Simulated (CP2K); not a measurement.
Consider tert-butanol at its PBE geometry (Å).

```xyz
15

C    -0.1690   -1.3807   -0.4320
C    -0.0987    0.0081    0.2143
C    -0.6002    1.0937   -0.7434
C     1.3208    0.3174    0.6866
O    -0.9039    0.0206    1.4293
H     0.4666   -1.4338   -1.3275
H     0.1671   -2.1473    0.2786
H    -1.1980   -1.6213   -0.7386
H    -0.5635    2.0746   -0.2513
H     0.0171    1.1362   -1.6520
H    -1.6381    0.8985   -1.0520
H     2.0163    0.3291   -0.1632
H     1.6584   -0.4387    1.4071
H     1.3502    1.2999    1.1758
H    -1.8251   -0.1563    1.1681
```

Method: CP2K XAS_TDP, all-electron GAPW, PBEh(45%), aug-cc-pVDZ, TDA, GW2X-corrected core level, no relativity.

Q: Where do the O K-edge lines lie, and how strong are they?

Leading lines: O5 535.27 eV. The leading line of an atom is its first one with 35 % of the strongest within 2.5 eV of its lowest line over the strength cut. Core ionisation energies at this level: O5 538.05 eV.

The first six lines of each atom with a strength over 0.0015:

```csv
atom,energy (eV),states,"strength, one atom",above the computed threshold
O5 (bonded to C and H),535.27,1,0.0177,
,536.96,1,0.0259,
,537.03,1,0.0042,
,537.29,1,0.0025,
,537.84,1,0.0038,
,538.15,1,0.0045,yes
```

Lines are vertical, at one geometry, with no vibrational structure. GW2X ionisation energies and lines can be off by 1 to 2 eV either way, and a good line position may hide errors that cancel. These values hold no scalar relativity, about 0.4 eV for O 1s. Rydberg lines, and the discretised continuum above threshold, depend on the basis and the box.

Cost of the run (CP2K, core-level spectrum, PBEh(45%), all-electron, C4H10O, 15 atoms, basis aug-cc-pVDZ): 35 s of wall time on 2 threads of Intel Xeon Platinum 8488C (Sapphire Rapids), shared host.

[Banner, clock and machine lines of the logs are left out without a mark of their own.]

[Logs are printed without paths, hosts, clocks, repeated set-up lines and the standing remarks that a program may print on its own settings, such as how far it seeks lower states.]

[Hosts, paths, dates, database ids (printed as entryN), source tags and the programs' standing remarks are cut or masked in the printed files.]
